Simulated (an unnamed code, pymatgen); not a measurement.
# Simulating diffraction from Mg₂CrCu₂

Aim: the powder lines of Mg2CrCu2, from the structure by a short script. A made-up structure: cell and coordinates come from a PBEsol relaxation of a made-up starting structure.

Library: pymatgen 2026.9.24; kinematic powder X-ray diffraction, neutral independent atoms without anomalous dispersion, Lorentz-polarisation factor of an unpolarised beam without monochromator.

## Run 1: X-rays of λ = 0.4592 Å

File run.py:

```python
from pymatgen.analysis.diffraction.xrd import XRDCalculator
from pymatgen.core import Lattice, Structure

s = Structure.from_spacegroup(
    "Immm", Lattice.orthorhombic(4.13528, 5.12437, 7.54401),
    ["Cu", "Cr", "Mg"],
    [[0.5, 0.2694, 0],
     [0, 0, 0],
     [0, 0.5, 0.19857]], tol=1e-3)
print(s.composition.formula, "|", len(s), "sites | density %.3f g/cm^3" % s.density)
calc = XRDCalculator(wavelength=0.4592)
pat = calc.get_pattern(s, two_theta_range=(2, 19))
print("2theta      d       I   hkl x multiplicity")
for tt, d, i, hkls in zip(pat.x, pat.d_hkls, pat.y, pat.hkls):
    if i >= 0.5:
        print("%7.3f %7.4f %7.2f  " % (tt, d, i) + " ".join("(" + " ".join(map(str, h["hkl"])) + ")x%d" % h["multiplicity"] for h in hkls))
```

```console
$ python run.py
```

```text
Mg4 Cr2 Cu4 | 10 sites | density 4.730 g/cm^3
2theta      d       I   hkl x multiplicity
  6.210  4.2389    3.40  (0 1 1)x4
  6.979  3.7720   63.18  (0 0 2)x2
  7.260  3.6262   22.44  (1 0 1)x4
  8.183  3.2181    1.44  (1 1 0)x4
 10.282  2.5622    0.90  (0 2 0)x2
 10.763  2.4482   46.20  (1 1 2)x8
 11.675  2.2575    9.26  (0 1 3)x4
 12.269  2.1486   21.21  (1 0 3)x4
 12.438  2.1195   18.72  (0 2 2)x4
 12.599  2.0925  100.00  (1 2 1)x8
 12.751  2.0676   34.34  (2 0 0)x2
 13.985  1.8860   18.74  (0 0 4)x2
 14.194  1.8584    0.63  (2 1 1)x8
 14.550  1.8131   17.71  (2 0 2)x4
 15.843  1.6660    4.42  (0 3 1)x4
 16.033  1.6463   24.21  (1 2 3)x8
 16.224  1.6272    3.37  (1 1 4)x8
 16.407  1.6091    0.50  (2 2 0)x4
 16.725  1.5787    1.26  (1 3 0)x4
 17.321  1.5248    5.59  (2 1 3)x8
 17.389  1.5189    2.11  (0 2 4)x4
 17.849  1.4800   12.85  (2 2 2)x8
 18.142  1.4563    1.53  (1 3 2)x8
 18.703  1.4130    7.43  (0 3 3)x4
 18.968  1.3934   14.23  (2 0 4)x4
```

Time and hardware: 2.6 s on 4 threads of Arm Neoverse N1, on a shared host, peak memory 0.18 GiB.

25 lines are printed; the strongest is 121 at 12.60° (d = 2.092 Å).

**Reading.** The cell of run 1 is orthorhombic, Immm. All indices obey h+k+l=2n, so the lattice is body-centred (I). The space group sets no further condition on zones or rows. Absences alone leave I222, I2_12_12_1, I2mm, Im2m, Imm2 and Immm; intensities must choose among them.

[Logs are printed without paths, hosts, clocks, repeated set-up lines and the standing remarks that a program may print on its own settings, such as how far it seeks lower states.]

[A formula made up here can match a known compound.]
